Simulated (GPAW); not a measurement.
# Core-hole calculation of the La L₃ edge in LaBi (Fm-3m)

Aim: the near-edge shape at the La L₃ edge of LaBi (Fm-3m), and what the core hole does to it.

Method: X-ray absorption from dipole matrix elements to empty bands, plane-wave PAW LDA, without spin-orbit coupling, in GPAW 26.7.0.

The database entry behind the starting cell differs from later determinations by our own check (about 0.2 % short), so it need not match the best structure at ambient conditions.

### 1. Set-up

The structure is cubic, space group Fm-3m (No. 225). The conventional cell has a = 6.565 Å, b = 6.565 Å, c = 6.565 Å, α = 90.00°, β = 90.00°, γ = 90.00°. Nearest to Bi lie 6 La at 3.28 Å. Nearest to La lie 6 Bi at 3.28 Å. Farther neighbours are not listed.

Coordinates:

```xyz
2
Lattice="0.0000 3.2825 3.2825 3.2825 0.0000 3.2825 3.2825 3.2825 0.0000" Properties=species:S:1:pos:R:3 pbc="T T T"
Bi    3.2825    3.2825    3.2825
La    0.0000    0.0000    0.0000
```

### 2. Ground state of the crystal

The ground state comes first: it tells whether the system has a gap, which decides how the excited electron is treated.

scf.py

```python
import numpy as np
from ase import Atoms
from ase.parallel import parprint, paropen
from gpaw import GPAW, PW, FermiDirac, Mixer, MixerDif, setup_paths
from gpaw.test import gen
setup_paths.insert(0, '.')
gen('La', name='nch2p', xcname='LDA', corehole=(2, 1, 0), write_xml=True)
from gpaw.mpi import world
world.barrier()

atoms = Atoms('BiLa',
    cell=[[0, 3.2825, 3.2825],
     [3.2825, 0, 3.2825],
     [3.2825, 3.2825, 0]],
    scaled_positions=[[0.5, 0.5, 0.5],
     [0, 0, 0]],
    pbc=True)
atoms.calc = calc = GPAW(legacy_gpaw=True, mode=PW(430, force_complex_dtype=True), xc='LDA', setups={1: 'nch2p'},
    kpts={'size': (7, 7, 7), 'gamma': True}, occupations=FermiDirac(0.05),
    charge=0, mixer=Mixer(0.1, 5, 50), maxiter=150,
    convergence={'density': 0.0001, 'eigenstates': 1e-6}, txt='scf.txt')
energy = atoms.get_potential_energy() + calc.get_reference_energy()
ef = calc.get_fermi_level()
out = dict(energy=energy, fermi=ef, forces=atoms.get_forces().tolist())
parprint(f'all-electron energy {energy:.4f} eV, Fermi level {ef:.4f} eV')
ev = np.array([[calc.get_eigenvalues(k, s) for k in range(len(calc.get_ibz_k_points()))] for s in range(calc.get_number_of_spins())])
out['homo'], out['lumo'], out['counts'] = ev[ev < ef].max(), ev[ev > ef].min(), sorted(set((ev < ef).sum((0, 2)).tolist()))
out['filled'] = (ev[:, 0] < ef).sum(1).tolist()
import json
with paropen('out.json', 'w') as f:
    json.dump(out, f)
```

Launch:

```sh
OMP_NUM_THREADS=1 mpirun -n 4 gpaw python scf.py
```

Numbers of over 12 decimals in the logs are rounded to 6 here.

What it wrote:

```text
Input parameters:
  convergence: {density: 0.0001,
                eigenstates: 1e-06}
  kpts: {gamma: True,
         size: (7, 7, 7)}
  maxiter: 150
  mixer: {backend: pulay,
          beta: 0.1,
          method: separate,
          nmaxold: 5,
          weight: 50}
  mode: {ecut: 430.0,
         force_complex_dtype: True,
         name: pw}
  occupations: {fixmagmom: False,
                name: fermi-dirac,
                width: 0.05}
  setups: {1: nch2p}

Initialize ...

[... PAW data sets ...]

Reference energy: -815366.034102  # eV

Spin-paired calculation

[... convergence settings ...]
Symmetries present (total): 48
  [... symmetry matrices ...]

343 k-points: 7 x 7 x 7 Monkhorst-Pack grid
20 k-points in the irreducible part of the Brillouin zone
       k-points in crystal coordinates                weights
   0:     0.00000000    0.00000000    0.00000000          1/343
   1:     0.14285714    0.14285714    0.00000000          6/343
   2:     0.14285714    0.14285714    0.14285714          8/343
   3:     0.28571429    0.14285714    0.14285714         12/343
   4:     0.28571429    0.28571429    0.00000000          6/343
   5:     0.28571429    0.28571429    0.14285714         24/343
   6:     0.28571429    0.28571429    0.28571429          8/343
   7:     0.42857143   -0.28571429   -0.28571429         12/343
   8:     0.42857143    0.28571429   -0.42857143         48/343
   9:     0.42857143    0.28571429   -0.28571429         24/343
          ...
  19:     0.42857143    0.42857143    0.42857143          8/343

Wave functions: Plane wave expansion
  Cutoff energy: 430.000 eV
  Number of coefficients (min, max): 1423, 1459
  Pulay-stress correction: 0.000000 eV/Ang^3 (de/decut=0.000000)
  Using FFTW library
  Wavefunction extrapolation:
    Improved wavefunction reuse through dual PAW basis

Occupation numbers: Fermi-Dirac:
  width: 0.0500  # eV

Eigensolver
   Davidson(niter=2)

Densities:
  Coarse grid: 24*24*24 grid
  Fine grid: 48*48*48 grid
  Total Charge: 0.000000

Density mixing:
  Method: separate
  Backend: pulay
  Linear mixing parameter: 0.1
  old densities: 5
  Width of damping distribution: 1.1
  Damping of long wavelength oscillations: 50

[... Hamiltonian set-up ...]
Number of atoms: 2
Number of atomic orbitals: 19
Number of bands in calculation: 19
Number of valence electrons: 26
Bands to converge: occupied

... initialized

Initializing position-dependent things.

Density initialized from atomic densities
Creating initial wave functions:
  19 bands from LCAO basis set

                 Bi

       La

Atomic positions and initial magnetic moments

Positions:
   0 Bi     3.282500    3.282500    3.282500    ( 0.0000,  0.0000,  0.0000)
   1 La     0.000000    0.000000    0.000000    ( 0.0000,  0.0000,  0.0000)

Unit cell:
           periodic     x           y           z      points  spacing
  1. axis:    yes    0.000000    3.282500    3.282500    24     0.1579
  2. axis:    yes    3.282500    0.000000    3.282500    24     0.1579
  3. axis:    yes    3.282500    3.282500    0.000000    24     0.1579

  Lengths:   4.642156   4.642156   4.642156
  Angles:   60.000000  60.000000  60.000000

Effective grid spacing dv^(1/3) = 0.1723

iter:   1   -12.941511
iter:   2   -12.884023   -1.81  -1.30
iter:   3   -12.772714   -2.25  -1.37
iter:   4   -12.765288   -3.43  -1.82
iter:   5   -12.771084c  -3.16  -1.90
iter:   6   -12.767698c  -4.04  -2.58
iter:   7   -12.766722c  -3.83  -2.70
iter:   8   -12.766629c  -5.41  -2.92
iter:   9   -12.766641c  -5.19  -3.07
iter:  10   -12.766633c  -6.36c -3.34
iter:  11   -12.766631c  -6.75c -3.78
iter:  12   -12.766633c  -7.40c -4.00c

Converged after 12 iterations.

Dipole moment: (-0.000000, 0.000000, 0.000000) |e|*Ang

Energy contributions relative to reference atoms: (reference = -815366.034102)

Kinetic:        +18.498873
Potential:      -16.355694
External:        +0.000000
XC:             -13.355249
Entropy (-ST):   -0.004076
Local:           -1.552525
SIC:             +0.000000
--------------------------
Free energy:    -12.768671
Extrapolated:   -12.766633

Showing only first 2 kpts
 Kpt  Band  Eigenvalues  Occupancy
  0    11      8.50800    0.00000
  0    12      8.50800    0.00000
  0    13      8.80262    0.00000
  0    14      8.80262    0.00000

  1    11      7.78619    1.07516
  1    12      7.78619    1.07516
  1    13      8.42195    0.00001
  1    14      9.73516    0.00000

Fermi level: 7.79372

No gap
No difference between direct/indirect transitions

Forces in eV/Ang:
  0 Bi    0.00000    0.00000    0.00000
  1 La    0.00000    0.00000    0.00000
Scalar-relativistic atomic LDA calculation for La (Lanthanum, Z=57)
Core hole in 2p state (2p occupation: 6.0)
900 radial gridpoints.
|------------------------------------------------|
|------------------------------------------------|
[... the atom generator's iteration count ...]

Energy contributions:
-------------------------
Kinetic:    +8961.894385
XC:          -196.597652
Potential: -17248.057818
-------------------------
Total:      -8482.761085

state      eigenvalue         ekin         rmax
-----------------------------------------------
1s^2.0 : -1420.878060  1824.587568        0.016
2s^2.0 :  -226.309892   385.551451        0.091
2p^6.0 :  -203.128559   359.304706        0.073
3s^2.0 :   -48.391937   114.917104        0.261
3p^6.0 :   -40.963639   106.006970        0.255
3d^10.0:   -30.198267    97.249962        0.210
4s^2.0 :    -9.758543    34.978109        0.608
4p^6.0 :    -7.336477    30.541930        0.635
4d^10.0:    -3.816230    23.959327        0.672
5s^2.0 :    -1.434450     7.834268        1.405
5p^6.0 :    -0.826369     5.791865        1.583
5d^1.0 :    -0.117867     2.187025        2.236
6s^2.0 :    -0.140036     1.002321        3.764
-----------------------------------------------
(units: Bohr and Hartree)

Generating PAW setup
Kinetic energy of the core from tauc = 9250.729520479847
Cutoffs:
rc(s)=2.300
rc(p)=2.000
rc(d)=1.900
rc(vbar)=1.710
rc(comp)=1.900
rc(nct)=2.300

Kinetic energy of the core states: 8907.282992
Charge: 0.0
Core electrons: 46.0
Valence electrons: 11.0
Pseudo-core charge: 0.295028
Shape function alpha=2.770
Pseudo-electron charge 12.796179
state    eigenvalue         norm
--------------------------------
5s(2) :    -1.434450     1.417622
6s(2) :    -0.140036     1.051500
5p(6) :    -0.826369     1.094764
*p    :     0.173631
5d(1) :    -0.117867     0.994321
*d    :     0.882133
--------------------------------

Diagonalizing with gridspacing h=0.050

state   all-electron     PAW
-------------------------------
5s:      -1.434450    -1.435315
5p:      -0.826369    -0.827266
5d:      -0.117867    -0.118176
*f:                    0.054381
-------------------------------
all-electron energy -815378.8007 eV, Fermi level 7.7937 eV
```

Run time: 6.8 s. Hardware: 4 MPI ranks of Intel Xeon Platinum 8488C (Sapphire Rapids), shared host; peak memory 0.18 GiB.

The mesh shows no gap, so the system is treated as a metal and the core electron is put at the Fermi level (neutral cell).

### 3. Spectrum without a core hole, La atom 2

This cheap baseline ignores the attraction of the hole: it shows the absorber's empty states as they are in the ground state. The data set with a hole of occupation 0 only carries the core orbital.

The absorber has 6 Bi at 3.28 Å (octahedral, site symmetry m-3m).

xas.py

```python
import numpy as np
from ase import Atoms
from ase.parallel import parprint, paropen
from gpaw import GPAW, PW, FermiDirac, Mixer, MixerDif, setup_paths
from gpaw.test import gen
setup_paths.insert(0, '.')
gen('La', name='nch2p', xcname='LDA', corehole=(2, 1, 0), write_xml=True)
from gpaw.mpi import world
world.barrier()

atoms = Atoms('BiLa',
    cell=[[0, 3.2825, 3.2825],
     [3.2825, 0, 3.2825],
     [3.2825, 3.2825, 0]],
    scaled_positions=[[0.5, 0.5, 0.5],
     [0, 0, 0]],
    pbc=True)
atoms.calc = calc = GPAW(legacy_gpaw=True, mode=PW(430, force_complex_dtype=True), xc='LDA', setups={1: 'nch2p'},
    kpts={'size': (9, 9, 9), 'gamma': True}, occupations=FermiDirac(0.1),
    charge=0, mixer=Mixer(0.1, 5, 50), maxiter=150,
    convergence={'density': 0.0001, 'eigenstates': 1e-6}, txt='scf.txt')
energy = atoms.get_potential_energy() + calc.get_reference_energy()
ef = calc.get_fermi_level()
out = dict(energy=energy, fermi=ef, forces=atoms.get_forces().tolist())
parprint(f'all-electron energy {energy:.4f} eV, Fermi level {ef:.4f} eV')
ev = np.array([[calc.get_eigenvalues(k, s) for k in range(len(calc.get_ibz_k_points()))] for s in range(calc.get_number_of_spins())])
out['homo'], out['lumo'], out['counts'] = ev[ev < ef].max(), ev[ev > ef].min(), sorted(set((ev < ef).sum((0, 2)).tolist()))
out['filled'] = (ev[:, 0] < ef).sum(1).tolist()

from ase.units import Ha
from gpaw.xas import dipole_matrix_elements
nb = int(calc.get_number_of_electrons() / 2) + 50
top, nb = nb, nb + 8 + nb // 12
nscf = calc.fixed_density(kpts={'size': (7, 7, 7), 'gamma': True}, nbands=nb,
    convergence={'bands': top, 'eigenstates': 5e-3}, maxiter=60, txt='nscf.txt')
cell = atoms.cell.array
ops = [cell.T @ U.T @ np.linalg.inv(cell.T) for U in nscf.wfs.kd.symmetry.op_scc]
E = np.arange(-25, 34, 0.1)
fwhm = np.interp(E, [4, 25], [3.41, 3.5])
Y, X, zero, highest = 0, 0, 1e9, 1e9
for spin in range(nscf.get_number_of_spins()):
    wfs = nscf.wfs
    mine = wfs.bd.get_slice()  # this rank's bands
    A = dipole_matrix_elements(wfs.setups[1])
    eps = np.zeros((wfs.kd.nibzkpts, nb))
    d = np.zeros((3, A.shape[1], wfs.kd.nibzkpts, nb), complex)
    for kpt in wfs.kpt_u:
        if kpt.s == spin and 1 in kpt.P_ani:
            eps[kpt.k, mine] = kpt.eps_n * Ha
            d[:, :, kpt.k, mine] = (kpt.weight * wfs.nspins / 2) ** 0.5 * np.inner(A, kpt.P_ani[1])
    world.sum(eps)
    world.sum(d)
    T = np.einsum('amkn,bmkn->abkn', d, d.conj()).real
    T = sum(np.einsum('ai,ijkn,bj->abkn', R, T, R) for R in ops) / len(ops)
    empty = eps > ef
    zero, highest = min(zero, eps[empty].min()), min(highest, eps[:, top - 1].min())
    lines = [(eps, T, empty)] if spin == 0 else lines + [(eps, T, empty)]
for eps, T, empty in lines:
    f = np.einsum('aakn->akn', T).reshape(3, -1)
    x = eps.ravel() - zero
    w = np.interp(x, E, fwhm) / 2.35482
    g = np.exp(-0.5 * ((E[:, None] - x) / w) ** 2) / (w * (2 * np.pi) ** 0.5)
    Y = Y + (f * empty.ravel()) @ g.T
    X = X + (f * ~empty.ravel()) @ g.T
out.update(E=E.round(2).tolist(), xas=Y.tolist(), xes=X.tolist(), zero=zero, valid=highest - zero, nk=len(eps), nb=nb)
for i in range(0, len(E), 10):
    parprint(f'{E[i]:7.2f}', *(f'{v:10.3e}' for v in Y[:, i]))
import json
with paropen('out.json', 'w') as f:
    json.dump(out, f)
```

Launch:

```sh
OMP_NUM_THREADS=1 mpirun -n 4 gpaw python xas.py
```

What it wrote:

```text
Input parameters:
  convergence: {density: 0.0001,
                eigenstates: 1e-06}
  kpts: {gamma: True,
         size: (9, 9, 9)}
  maxiter: 150
  mixer: {backend: pulay,
          beta: 0.1,
          method: separate,
          nmaxold: 5,
          weight: 50}
  mode: {ecut: 430.0,
         force_complex_dtype: True,
         name: pw}
  occupations: {fixmagmom: False,
                name: fermi-dirac,
[...]
*d    :     0.882133
--------------------------------

Diagonalizing with gridspacing h=0.050

state   all-electron     PAW
-------------------------------
5s:      -1.434450    -1.435315
5p:      -0.826369    -0.827266
5d:      -0.117867    -0.118176
*f:                    0.054381
-------------------------------
all-electron energy -815378.8041 eV, Fermi level 7.8754 eV
[...]
32.00  1.447e-06  1.447e-06  1.447e-06
  33.00  1.424e-06  1.424e-06  1.424e-06
[key lines of the parts left out:]
Converged after 13 iterations.
Dipole moment: (-0.000000, -0.000000, 0.000000) |e|*Ang
Free energy:    -12.776017
Fermi level: 7.87537
```

Elapsed: 12 s, on 4 MPI ranks; peak memory 0.22 GiB.

The La L₃ spectrum, La atom 2, no core hole (energy from the lowest empty level; intensity scaled to a mean of 1 over the first 20 eV):

```
E (eV)  intensity
  -2.0       0.07
  -1.4       0.16
  -0.8       0.32
  -0.2       0.58
   0.4       0.94
   1.0       1.37
   1.6       1.78
   2.2       2.08
   2.8       2.18
   3.4       2.06
   4.0       1.78
   4.6       1.45
   5.2       1.17
   5.8       1.00
   6.4       0.92
   7.0       0.90
   7.6       0.88
   8.2       0.86
   8.8       0.82
   9.4       0.78
  10.0       0.75
  10.6       0.73
  11.2       0.72
  11.8       0.72
  12.4       0.73
  13.0       0.75
  13.6       0.75
  14.2       0.74
  14.8       0.71
  15.4       0.69
  16.0       0.66
  16.6       0.65
  17.2       0.65
  17.8       0.66
  18.4       0.68
  19.0       0.71
  19.6       0.75
  20.2       0.79
  20.8       0.83
  21.4       0.85
  22.0       0.85
  22.6       0.84
  23.2       0.82
  23.8       0.80
  24.4       0.76
  25.0       0.72
  25.6       0.68
  26.2       0.64
  26.8       0.61
  27.4       0.59
  28.0       0.59
  28.6       0.60
  29.2       0.61
  29.8       0.62
  30.4       0.64
  31.0       0.66
  31.6       0.67
```

Main maxima below 30 eV (height): 2.8 eV (2.18) and 21.8 eV (0.86). At an L edge the dipole rule selects empty d (and weakly s) states on the absorber, and the strong line at the onset measures the empty part of its d band.

The same matrix elements for filled bands give the La L₃ emission of La atom 2 (ground-state approximation; energy from the lowest empty level, largest value 1):

```
E (eV)  emission
-24.00      0.00
-23.25      0.00
-22.50      0.00
-21.75      0.00
-21.00      0.00
-20.25      0.00
-19.50      0.00
-18.75      0.00
-18.00      0.00
-17.25      0.00
-16.50      0.00
-15.75      0.00
-15.00      0.00
-14.25      0.00
-13.50      0.00
-12.75      0.01
-12.00      0.01
-11.25      0.02
-10.50      0.03
 -9.75      0.02
 -9.00      0.02
 -8.25      0.01
 -7.50      0.01
 -6.75      0.01
 -6.00      0.04
 -5.25      0.11
 -4.50      0.27
 -3.75      0.51
 -3.00      0.79
 -2.25      0.97
 -1.50      0.97
 -0.75      0.77
  0.00      0.49
  0.75      0.25
  1.50      0.10
  2.25      0.03
  3.00      0.01
```

Emission maxima: -1.8 eV (1.00).

### 4. Supercell without a hole, the energy reference

The photon energy needs a difference of total energies, so the cell and mesh of the coming hole run are first run without a hole.

Changes to scf.py since step 2:

```diff
@@ -10,11 +10,17 @@
 
-atoms = Atoms('BiLa',
-    cell=[[0, 3.2825, 3.2825],
-     [3.2825, 0, 3.2825],
-     [3.2825, 3.2825, 0]],
+atoms = Atoms('Bi4La4',
+    cell=[[0, 0, 6.565],
+     [6.565, 0, 0],
+     [0, 6.565, 0]],
     scaled_positions=[[0.5, 0.5, 0.5],
-     [0, 0, 0]],
+     [0.5, 0, 0],
+     [0, 0, 0.5],
+     [0, 0.5, 0],
+     [0, 0, 0],
+     [0, 0.5, 0.5],
+     [0.5, 0.5, 0],
+     [0.5, 0, 0.5]],
     pbc=True)
-atoms.calc = calc = GPAW(legacy_gpaw=True, mode=PW(430, force_complex_dtype=True), xc='LDA', setups={1: 'nch2p'},
-    kpts={'size': (7, 7, 7), 'gamma': True}, occupations=FermiDirac(0.05),
+atoms.calc = calc = GPAW(legacy_gpaw=True, mode=PW(430, force_complex_dtype=True), xc='LDA', setups={4: 'nch2p'},
+    kpts={'size': (4, 4, 4), 'gamma': True}, occupations=FermiDirac(0.1),
     charge=0, mixer=Mixer(0.1, 5, 50), maxiter=150,
```

Launch:

```sh
OMP_NUM_THREADS=1 mpirun -n 4 gpaw python scf.py
```

What it wrote:

```text
Input parameters:
  convergence: {density: 0.0001,
                eigenstates: 1e-06}
  kpts: {gamma: True,
         size: (4, 4, 4)}
  maxiter: 150
  mixer: {backend: pulay,
          beta: 0.1,
          method: separate,
          nmaxold: 5,
          weight: 50}
  mode: {ecut: 430.0,
         force_complex_dtype: True,
         name: pw}
  occupations: {fixmagmom: False,
                name: fermi-dirac,
[...]
6s(2) :    -0.140036     1.051500
5p(6) :    -0.826369     1.094764
*p    :     0.173631
5d(1) :    -0.117867     0.994321
*d    :     0.882133
--------------------------------

Diagonalizing with gridspacing h=0.050

state   all-electron     PAW
-------------------------------
5s:      -1.434450    -1.435315
5p:      -0.826369    -0.827266
5d:      -0.117867    -0.118176
*f:                    0.054381
-------------------------------
all-electron energy -3261848.6116 eV, Fermi level 7.5863 eV
[key lines of the parts left out:]
Converged after 22 iterations.
Dipole moment: (-0.000000, -0.000000, -0.000000) |e|*Ang
Free energy:    -51.695365
Fermi level: 7.58635
```

It took 29 s on 4 MPI ranks; peak memory 0.26 GiB; 1.9 min of CPU time.

Reference energy: -3261848.612 eV with the cores included.

[end of part 1 of 2]

[Banner, clock and machine lines of the logs are left out without a mark of their own.]

[Logs are printed without paths, hosts, clocks, repeated set-up lines and the standing remarks that a program may print on its own settings, such as how far it seeks lower states.]

[Hosts, paths, dates, database ids (printed as entryN), source tags and the programs' standing remarks are cut or masked in the printed files.]

[Lists of maxima count a maximum above −3 eV only where it reaches 4 % of the highest in the window and stands out from its surroundings by 2 % of it (1.5 % where it reaches 55 %); shoulders and weaker maxima are passed over, and of the rest the first, up to two pre-edge ones and the few strongest are named.]
